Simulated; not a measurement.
# The In2Te2 monolayer between two gates

Aim: charge, voltage and capacitance of the In2Te2 monolayer in a field-effect set-up.

Main program and level: unnamed code; plane-wave DFT, PBE-D3(BJ), built-in PAW.

### 1. The starting structure

The cell holds 4 atoms: 2 Te and 2 In. Its edges and angles: a = 4.415 Å, b = 4.415 Å, c = 41.599 Å, α = 90.0°, β = 90.0°, γ = 120.0°. Vacuum lies along c.

### 2. Relaxation

The starting cell is a guess, so the in-plane lattice and the atoms are relaxed first, with the slab cut off from its images along the normal.

The input, input.yaml:

```yaml
crystal:
  lattice:
    - [4.4148, 0.0, 0.0]
    - [-2.2074, 3.8233289526, 0.0]
    - [0.0, 0.0, 41.5993335024]
  atoms:
    - { symbol: Te, position: [0.3333333333, 0.6666666667, 0.4363050672] }
    - { symbol: In, position: [0.0, 0.0, 0.4658648377] }
    - { symbol: In, position: [0.0, 0.0, 0.5341351623] }
    - { symbol: Te, position: [0.3333333333, 0.6666666667, 0.5636949328] }
  periodic: [true, true, false]
kpoints:
  mp_grid: { grid: [12, 12, 1] }
hamiltonian:
  xc: pbe
  dispersion: d3bj
scf:
  occupations: { method: fermi_dirac, width: 0.05 }
  convergence: { dr2_threshold: 1.0e-09 }
relax:
  f_tol: 0.004
  max_steps: 90
  cell: {}
output:
  write_potential: true
  write_density: true
  volumetric_format: npy
```

The run is started by

```bash
$ dft run input.yaml --threads 4 --pin off --max-ram 16384MiB --backend cpu --events-out ev --progress --plain --runs-dir out
```

Numbers of over 12 decimals in the logs are rounded to 6 here.

The program printed:

```text
Warning: relax.cell: scf.convergence.dr2_threshold = 1e-9 eV is looser than the 1.7088933818e-10 eV advised for a relaxation that steers and ends on the stress (1e-10 eV for each atom of the cell: 4, times the square of relax.cell.stress_2d_tol = 0.05 N/m over 15.3 Å (the atoms' height at the walk's start and 5 Å past either face), 3.268e-2 GPa, over a crystal's default 0.05). What an SCF threshold leaves in a stress goes as its square root, and in the free energy as the threshold itself, and one threshold admits the most on a small cell: [figures from the program's tests cut] Set scf.convergence.dr2_threshold to 1.7088933818e-10 eV or tighter. [rest of the remark cut]
Engine: dft, x86_64-unknown-linux-gnu
Pseudopotentials: kind: paw
Pseudopotential: Te, paw, valence charge 16, recommended cutoff 420 eV (normal), Te.paw
Pseudopotential: In, paw, valence charge 13, recommended cutoff 420 eV (normal), In.paw
Functional definition: PBE
  parameter kappa = 0.804
  parameter beta = 0.066725
  exchange = pbe_x(kappa = kappa, mu = beta*pi^2/3)
  correlation = pbe_c(beta = beta)
Crystal: 4 atoms, lattice volume = 702.165 Å³
Basis set: ecut = 420 eV, 13837 PW (Γ), exchange–correlation on 60×60×576 points (8 copies of the dense FFT grid, shifted against one another)
Bands: 35, of which v1, the nominal top of the filled ones, is band 29 counted from 1 (28 counted from 0)
Symmetry: 12 space group operations
Space group: P-6m2 (ITA 187), of the structure as read, at distance tolerance 8.9e-5 Å
k-points: 19 of 144 (time reversal used)
Non-local potential: Te, projectors of the file, l = 0: 2, l = 1: 2, l = 2: 2, l = 3: 2
Non-local potential: In, projectors of the file, l = 0: 2, l = 1: 2, l = 2: 2, l = 3: 2
PAW form: soft (Blöchl's): semilocal exchange-correlation on the pseudo side does not see the compensation charge
PAW one-centre angular grid: Te, 590 points (default); XC on 64 Gauss nodes
PAW one-centre angular grid: In, 590 points (default); XC on 64 Gauss nodes
Initial density: superposition of atomic densities (neutral atoms: chi_scale 0, normalization atom), corrected by the library's trained network
Initial wavefunctions: pseudopotential atomic-orbital guess
Functional: x = pbe(κ = 0.804, μ = 0.219515), c = pbe(β = 0.066725)
SCF iter   1: F=—  HF=-25157.807766 eV  |F-HF|=—  |Δ(HF+E_count)|=         —  Δρ=9.54e-4  dr2=9.93e-3  ethr=1.77e-3  ⟨swp⟩=13.2  Hψ=4199  notcnv=0
preconditioner: auto → Resta (q_TF=auto, 1.800 Å⁻¹)  ε∞=1.4  [insulator: Δε(μ)=0.876 eV  Ē_g=13.185 eV  σ=0.050 eV  W_gap=1.00  n_scr=76 (ndim 8)  ℏωp=8.6 eV  f_vac=0.773  D(μ)=0.00/eV (n_scr^D=0)  ε∞_Penn≈1.4  vacuum switching on, ρ_ref=1.3e-2 e/Å³]
SCF iter   2: F=—  HF=-25157.806447 eV  |F-HF|=—  |Δ(HF+E_count)|=   1.32e-3  Δρ=3.94e-4  dr2=1.87e-3  ethr=1.71e-5  ⟨swp⟩=4.0  Hψ=1951  notcnv=0  defer=15
SCF iter   3: F=—  HF=-25157.807154 eV  |F-HF|=—  |Δ(HF+E_count)|=   7.07e-4  Δρ=1.87e-4  dr2=9.49e-4  ethr=3.23e-6  ⟨swp⟩=2.7  Hψ=1075  notcnv=0  defer=15
SCF iter   4: F=—  HF=-25157.807281 eV  |F-HF|=—  |Δ(HF+E_count)|=   1.27e-4  Δρ=7.01e-5  dr2=1.10e-4  ethr=1.64e-6  ⟨swp⟩=3.6  Hψ=1292  notcnv=0  defer=15
SCF iter   5: F=—  HF=-25157.807296 eV  |F-HF|=—  |Δ(HF+E_count)|=   1.45e-5  Δρ=2.70e-5  dr2=6.10e-6  ethr=1.89e-7  ⟨swp⟩=2.8  Hψ=1167  notcnv=0  defer=15
SCF iter   6: F=—  HF=-25157.807324 eV  |F-HF|=—  |Δ(HF+E_count)|=   2.84e-5  Δρ=7.22e-6  dr2=3.90e-7  ethr=1.05e-8  ⟨swp⟩=2.6  Hψ=1268  notcnv=0  defer=15
SCF iter   7: F=—  HF=-25157.807444 eV  |F-HF|=—  |Δ(HF+E_count)|=   1.20e-4  Δρ=1.68e-6  dr2=3.15e-8  ethr=6.73e-10  ⟨swp⟩=3.8  Hψ=1565  notcnv=0  defer=15
SCF iter   8: F=-25157.807444 eV  HF=-25157.807444 eV  |F-HF|=2.79e-9  |Δ(HF+E_count)|=   3.00e-8  Δρ=2.98e-7  dr2=6.46e-10  ethr=1.72e-12  ⟨swp⟩=10.5  Hψ=5733  notcnv=0
SCF 1 converged in 8 iterations: F = -25157.807444 eV  dr2 = 6.46e-10
  greatest PAW one-centre occupation: 0.998 electrons in one spin orbital (limit 2), on the Te atom at site 3 (counted from 0), in its partial waves of l = 2
relax step   1: F+E_penalty+E_count = -25157.80744424 eV  Δ(F+E_penalty+E_count) = +0.000e0 eV  max|allowed force component| = 7.631e-1 eV/Å  Δτ_max = 0.0000 Å  P = +0.374 N/m  Ω = 702.165 Å³  fix = [c, alpha, beta]  reactions: c +0.000 N/m  (8 SCF iters, accepted)
Crystal: 4 atoms, lattice volume = 690.110 Å³
Basis set: ecut = 420 eV, 13609 PW (Γ), exchange–correlation on 60×60×576 points (8 copies of the dense FFT grid, shifted against one another)
Initial density: handed on by an earlier stage of this run
Initial wavefunctions: those handed on with the density
iter 1 solved again at ethr=1.82e-4 eV; its pass at ethr=3.10e-3 eV (dr2=1.06e-1 eV) is discarded
SCF iter   1: F=—  HF=-25157.822145 eV  |F-HF|=—  |Δ(HF+E_count)|=         —  Δρ=2.96e-3  dr2=1.07e-1  ethr=1.82e-4  ⟨swp⟩=2.3  Hψ=4847  notcnv=0
preconditioner: auto → Resta (q_TF=auto, 1.806 Å⁻¹)  ε∞=1.5  [insulator: Δε(μ)=1.603 eV  Ē_g=12.940 eV  σ=0.050 eV  W_gap=1.00  n_scr=76 (ndim 8)  ℏωp=8.7 eV  f_vac=0.764  D(μ)=0.00/eV (n_scr^D=0)  ε∞_Penn≈1.5  vacuum switching on, ρ_ref=1.2e-2 e/Å³]
SCF iter   2: F=—  HF=-25157.803959 eV  |F-HF|=—  |Δ(HF+E_count)|=   1.82e-2  Δρ=1.67e-3  dr2=5.67e-2  ethr=1.82e-4  ⟨swp⟩=4.0  Hψ=1262  notcnv=0
SCF iter   3: F=—  HF=-25157.797074 eV  |F-HF|=—  |Δ(HF+E_count)|=   6.89e-3  Δρ=9.62e-4  dr2=1.82e-2  ethr=9.78e-5  ⟨swp⟩=4.6  Hψ=1512  notcnv=0  defer=11
SCF iter   4: F=—  HF=-25157.794762 eV  |F-HF|=—  |Δ(HF+E_count)|=   2.31e-3  Δρ=4.57e-4  dr2=3.32e-3  ethr=3.13e-5  ⟨swp⟩=1.7  Hψ=790  notcnv=0  defer=12
SCF iter   5: F=—  HF=-25157.794402 eV  |F-HF|=—  |Δ(HF+E_count)|=   3.60e-4  Δρ=1.07e-4  dr2=9.11e-5  ethr=5.73e-6  ⟨swp⟩=2.3  Hψ=922  notcnv=0  defer=12
SCF iter   6: F=—  HF=-25157.794434 eV  |F-HF|=—  |Δ(HF+E_count)|=   3.26e-5  Δρ=2.45e-5  dr2=5.42e-6  ethr=1.57e-7  ⟨swp⟩=3.3  Hψ=1346  notcnv=0  defer=12
SCF iter   7: F=—  HF=-25157.794548 eV  |F-HF|=—  |Δ(HF+E_count)|=   1.14e-4  Δρ=7.51e-6  dr2=4.36e-7  ethr=9.35e-9  ⟨swp⟩=2.8  Hψ=1138  notcnv=0  defer=11
SCF iter   8: F=—  HF=-25157.794548 eV  |F-HF|=—  |Δ(HF+E_count)|=   1.16e-7  Δρ=1.77e-6  dr2=3.24e-8  ethr=7.52e-10  ⟨swp⟩=3.1  Hψ=1348  notcnv=0  defer=11
SCF iter   9: F=—  HF=-25157.794548 eV  |F-HF|=—  |Δ(HF+E_count)|=   4.02e-9  Δρ=7.14e-7  dr2=8.81e-9  ethr=5.59e-11  ⟨swp⟩=3.1  Hψ=1304  notcnv=0  defer=11
SCF iter  10: F=-25157.794548 eV  HF=-25157.794548 eV  |F-HF|=3.57e-10  |Δ(HF+E_count)|=  9.09e-10  Δρ=2.05e-7  dr2=4.11e-10  ethr=1.72e-12  ⟨swp⟩=8.8  Hψ=4993  notcnv=0
SCF 2 converged in 10 iterations: F = -25157.794548 eV  dr2 = 4.11e-10
[...]
SCF iter   4: F=—  HF=-25157.894881 eV  |F-HF|=—  |Δ(HF+E_count)|=   5.94e-4  Δρ=2.48e-4  dr2=8.25e-4  ethr=6.91e-6  ⟨swp⟩=1.8  Hψ=757  notcnv=0
SCF iter   5: F=—  HF=-25157.894770 eV  |F-HF|=—  |Δ(HF+E_count)|=   1.11e-4  Δρ=5.10e-5  dr2=1.54e-5  ethr=1.42e-6  ⟨swp⟩=2.5  Hψ=1078  notcnv=0
SCF iter   6: F=—  HF=-25157.894750 eV  |F-HF|=—  |Δ(HF+E_count)|=   1.98e-5  Δρ=1.27e-5  dr2=8.41e-7  ethr=2.66e-8  ⟨swp⟩=3.1  Hψ=1416  notcnv=0
SCF iter   7: F=—  HF=-25157.894870 eV  |F-HF|=—  |Δ(HF+E_count)|=   1.20e-4  Δρ=7.77e-6  dr2=3.40e-7  ethr=1.45e-9  ⟨swp⟩=2.8  Hψ=1300  notcnv=0
SCF iter   8: F=—  HF=-25157.894870 eV  |F-HF|=—  |Δ(HF+E_count)|=   1.37e-7  Δρ=1.35e-6  dr2=7.82e-9  ethr=5.86e-10  ⟨swp⟩=2.5  Hψ=1222  notcnv=0
SCF iter   9: F=—  HF=-25157.894870 eV  |F-HF|=—  |Δ(HF+E_count)|=   2.96e-9  Δρ=4.61e-7  dr2=1.26e-9  ethr=1.72e-12  ⟨swp⟩=12.4  Hψ=5087  notcnv=0
SCF iter  10: F=-25157.894870 eV  HF=-25157.894870 eV  |F-HF|=8.73e-11  |Δ(HF+E_count)|=  4.55e-10  Δρ=9.24e-8  dr2=5.20e-11  ethr=1.72e-12  ⟨swp⟩=9.0  Hψ=3916  notcnv=0
SCF 3 converged in 10 iterations: F = -25157.894870 eV  dr2 = 5.20e-11
relax step   3: F+E_penalty+E_count = -25157.89486997 eV  Δ(F+E_penalty+E_count) = -8.743e-2 eV  max|allowed force component| = 7.965e-2 eV/Å  Δτ_max = 0.0968 Å  P = -0.723 N/m  Ω = 693.703 Å³  energy of the carried Pulay correction = +3.302e-4 eV  fix = [c, alpha, beta]  reactions: c -0.000 N/m  (10 SCF iters, accepted)
[...]
relax step   4: F+E_penalty+E_count = -25157.90914933 eV  Δ(F+E_penalty+E_count) = -1.428e-2 eV  max|allowed force component| = 5.667e-2 eV/Å  Δτ_max = 0.0478 Å  P = -0.562 N/m  Ω = 680.748 Å³  energy of the carried Pulay correction = +8.489e-4 eV  fix = [c, alpha, beta]  reactions: c -0.000 N/m  (9 SCF iters, accepted)
[...]
relax step   5: F+E_penalty+E_count = -25157.91332559 eV  Δ(F+E_penalty+E_count) = -4.176e-3 eV  max|allowed force component| = 3.699e-2 eV/Å  Δτ_max = 0.0102 Å  P = -0.164 N/m  Ω = 671.838 Å³  energy of the carried Pulay correction = +1.215e-3 eV  fix = [c, alpha, beta]  reactions: c -0.000 N/m  (8 SCF iters, accepted)
[...]
relax step   6: F+E_penalty+E_count = -25157.91375649 eV  Δ(F+E_penalty+E_count) = -4.309e-4 eV  max|allowed force component| = 5.858e-4 eV/Å  Δτ_max = 0.0043 Å  P = -0.010 N/m  Ω = 670.171 Å³  energy of the carried Pulay correction = +1.285e-3 eV  fix = [c, alpha, beta]  reactions: c -0.000 N/m  (6 SCF iters, accepted)
Initial wavefunctions: pseudopotential atomic-orbital guess (no wavefunctions were taken with the density)
iter 1 solved again at ethr=7.00e-7 eV; its pass at ethr=3.10e-3 eV (dr2=4.06e-4 eV) is discarded
SCF iter   1: F=—  HF=-25157.912583 eV  |F-HF|=—  |Δ(HF+E_count)|=         —  Δρ=3.01e-5  dr2=1.04e-6  ethr=7.00e-7  ⟨swp⟩=6.0  Hψ=6947  notcnv=0
preconditioner: auto → Resta (q_TF=auto, 1.815 Å⁻¹)  ε∞=1.5  [insulator: Δε(μ)=1.620 eV  Ē_g=13.129 eV  σ=0.050 eV  W_gap=1.00  n_scr=78 (ndim 8)  ℏωp=8.8 eV  f_vac=0.767  D(μ)=0.00/eV (n_scr^D=0)  ε∞_Penn≈1.5  vacuum switching on, ρ_ref=1.3e-2 e/Å³]
SCF iter   2: F=—  HF=-25157.912518 eV  |F-HF|=—  |Δ(HF+E_count)|=   6.52e-5  Δρ=1.38e-5  dr2=2.14e-7  ethr=1.80e-9  ⟨swp⟩=3.9  Hψ=1676  notcnv=0
SCF iter   3: F=—  HF=-25157.912519 eV  |F-HF|=—  |Δ(HF+E_count)|=   3.31e-7  Δρ=2.90e-6  dr2=9.22e-9  ethr=3.69e-10  ⟨swp⟩=3.0  Hψ=1334  notcnv=0
SCF iter   4: F=—  HF=-25157.912519 eV  |F-HF|=—  |Δ(HF+E_count)|=   1.88e-8  Δρ=3.47e-7  dr2=1.27e-9  ethr=1.72e-12  ⟨swp⟩=17.7  Hψ=5770  notcnv=0
SCF iter   5: F=—  HF=-25157.912519 eV  |F-HF|=—  |Δ(HF+E_count)|=  4.73e-11  Δρ=1.91e-7  dr2=1.24e-9  ethr=1.72e-12  ⟨swp⟩=9.5  Hψ=3814  notcnv=0
SCF iter   6: F=-25157.912519 eV  HF=-25157.912519 eV  |F-HF|=3.27e-11  |Δ(HF+E_count)|=  1.27e-10  Δρ=7.08e-8  dr2=5.43e-11  ethr=1.72e-12  ⟨swp⟩=7.2  Hψ=3834  notcnv=0
SCF 7 converged in 6 iterations: F = -25157.912519 eV  dr2 = 5.43e-11
relax step   7: F+E_penalty+E_count = -25157.91251856 eV  Δ(F+E_penalty+E_count) = +1.238e-3 eV  max|allowed force component| = 4.923e-4 eV/Å  Δτ_max = 0.0000 Å  P = -0.013 N/m  Ω = 670.171 Å³  fix = [c, alpha, beta]  reactions: c -0.000 N/m  stress off target by 1.31e-2 N/m on what of the cell is left free  SCF on the basis re-selected at this cell (its energy is not comparable with the rows above)  (6 SCF iters)
basis re-selected at this cell: Δ(F+E_penalty+E_count) = +1.238e-3 eV, ΔP = -0.003 N/m vs the last step (what re-selecting the basis moved, of the pressure what is left beyond the Pulay correction that the steps carried, after the strain that the cell walked since its last selection, with what the two solves' SCF thresholds leave and, on support functions, any second-order correction that the steps lacked; it is no m [...]
WARN: The output density's exchange-correlation potential varies sharply where the density is thin. Do not read a vacuum level from v_tot or v_xc, or from such a field of the output density. On a cell that repeats whose density bears no net charge and no dipole along the vacuum's axis use v_es (v_loc + v_h of the components); under efield.dipole_correction with no amplitude use v_es + v_field, which holds any externa [...]
SCF converged after 6 iterations
Free energy (F): -25157.912519 eV
Harris-Foulkes:  -25157.912519 eV  (|F-HF|=3.27e-11)
Internal energy: -25157.912519 eV  (E = F + TS)
E sigma→0 (E₀):  -25157.912519 eV
Entropy (-TS):   -0.000000 eV (-0.000 meV/atom)
Fermi energy:    -4.602743 eV
--- Per-component energies (eV) ---
  E_band       = -1385.431807
  E_kinetic    = 845.325158
  E_local      = -151379.741705  (includes V_loc(G=0)·N_el)
  E_nonlocal   = 113.619768
  E_hartree    = 75403.676741
  E_xc         = -678.226543
  E_vxc        = -405.416536  (∫ρ·V_xc dr)
  E_paw        = -17634.364328  (= ΣΔE_a)
  E_vpaw       = -1366.572886  (= ΣTr[D̂ρ^β])
  E_aug_tail   = -0.000312  (compensation charges beyond the density's cutoff)
  E_ewald      = 68172.758120
  E_disp       = -0.959418  (pairwise vdW)
  E_smearing   = -0.000000  (= −TS)
  E_closure    = 0.000000  (closes the sum)
  Σ components = -25157.912519   (vs F -25157.912519, Δ=0.00e0)
--- Forces (eV/Å), atoms counted from 1 ---
  atom   1  Te    -0.00000000     0.00000000     0.00008046
  atom   2  In    -0.00000000    -0.00000000    -0.00049229
  atom   3  In    -0.00000000    -0.00000000     0.00049229
  atom   4  Te    -0.00000000     0.00000000    -0.00008046
  max |Σ_I F_I| component: 1.50e-17 eV/Å
--- 2D stress c σ (N/m, compression-positive) ---
       -0.013124       0.000000       0.000000
        0.000000      -0.013124       0.000000
        0.000000       0.000000       0.000000
  P = ½ c Tr σ = -0.0131 N/m
--- Band table (eV; the first three rows and the last of 19) ---
  k-point 0: bands = [... 25 lower, -5.7202, -5.6091, -5.6091, -5.5102, -3.8417, -2.9755, -1.5230, -1.5230, ... 2 higher]
  k-point 1: bands = [... 25 lower, -6.0500, -5.8189, -5.6951, -5.4626, -3.4692, -2.6107, -1.7664, -1.4229, ... 2 higher]
  k-point 2: bands = [... 25 lower, -6.7150, -6.0620, -5.9103, -5.4810, -3.0554, -2.6388, -1.5201, -1.2129, ... 2 higher]
  k-point 18: bands = [... 25 lower, -8.0128, -7.0584, -6.7578, -6.5522, -3.1474, -3.0371, -1.5481, -0.9944, ... 2 higher]
  the weakly bound empty levels are not read free of the cell's end (no_gap_told)
--- Relaxed structure (6 steps of the walk, 5 accepted, 1 SCFs on fresh bases) ---
  F+E_penalty+E_count = -25157.91251856 eV   max|allowed force component| = 4.923e-4 eV/Å   (the final SCF, on the basis selected at the relaxed cell)
  cell:  # Å, volume = 670.1710 Å³
    - [4.313048, 0.0, 0.0]
    - [-2.156524, 3.735209, 0.0]
    - [0.0, 0.0, 41.5993335024]
  atoms:
    - { symbol: Te, position: [0.333333, 0.666667, 0.432686] }
    - { symbol: In, position: [0.0, -2.7755575615628914e-17, 0.466479] }
    - { symbol: In, position: [0.0, -2.7755575615628914e-17, 0.533521] }
    - { symbol: Te, position: [0.333333, 0.666667, 0.567314] }
```

Elapsed: 66 s, on 4 threads of Intel Xeon Platinum 8375C at 2.90GHz (Ice Lake), shared host; peak memory 1.2 GiB; 4.2 min of CPU time.

Step by step:

```csv
step,energy less that of the first step (eV),largest force component (eV/Å),volume (Å³)
1,0.0000,0.7631,702.16
2,0.0129,1.1835,690.11
3,-0.0874,0.0796,693.70
4,-0.1017,0.0567,680.75
5,-0.1059,0.0370,671.84
6,-0.1063,0.0006,670.17
7*,-0.1051,0.0005,670.17
```

Relaxation steps marked * repeat the geometry before them on a plane-wave basis chosen anew for their cell, so energy and pressure can jump there. Relaxation step 2 was tried and not accepted.

Forces are held to the 12 operations that the run works with; a distortion that breaks them can't arise in this run.

```csv
cell as run,before,after,change
a (Å),4.415,4.313,-2.3 %
b (Å),4.415,4.313,-2.3 %
```

The atoms that moved most (Å, along periodic axes as changes of fractional coordinates times the final cell, across vacuum about the mean position):

```csv
atom,dx,dy,dz,length
Te1,0.000,0.000,-0.151,0.151
Te4,0.000,0.000,0.151,0.151
In2,0.000,0.000,0.026,0.026
In3,0.000,0.000,-0.026,0.026
```

The relaxed structure:

```xyz
4
Lattice="4.3130 0.0000 0.0000 -2.1565 3.7352 0.0000 0.0000 0.0000 41.5993" Properties=species:S:1:pos:R:3
Te    0.0000    2.4901   17.9994
In    0.0000    0.0000   19.4052
In    0.0000    0.0000   22.1941
Te    0.0000    2.4901   23.5999
```

The lattice constant a goes from 4.415 to 4.313 Å.

(Part 1 of 4 ends here.)

[Logs are printed without paths, hosts, clocks, repeated set-up lines and the standing remarks that a program may print on its own settings, such as how far it seeks lower states.]

[Hosts, paths, dates, database ids (printed as entryN), source tags and the programs' standing remarks are cut or masked in the printed files.]

[Maps of the electrostatic potential energy from the program leave out the sawtooth potential of an applied field or a dipole correction, so their vacuum need not be flat; planar profiles and work functions include it.]
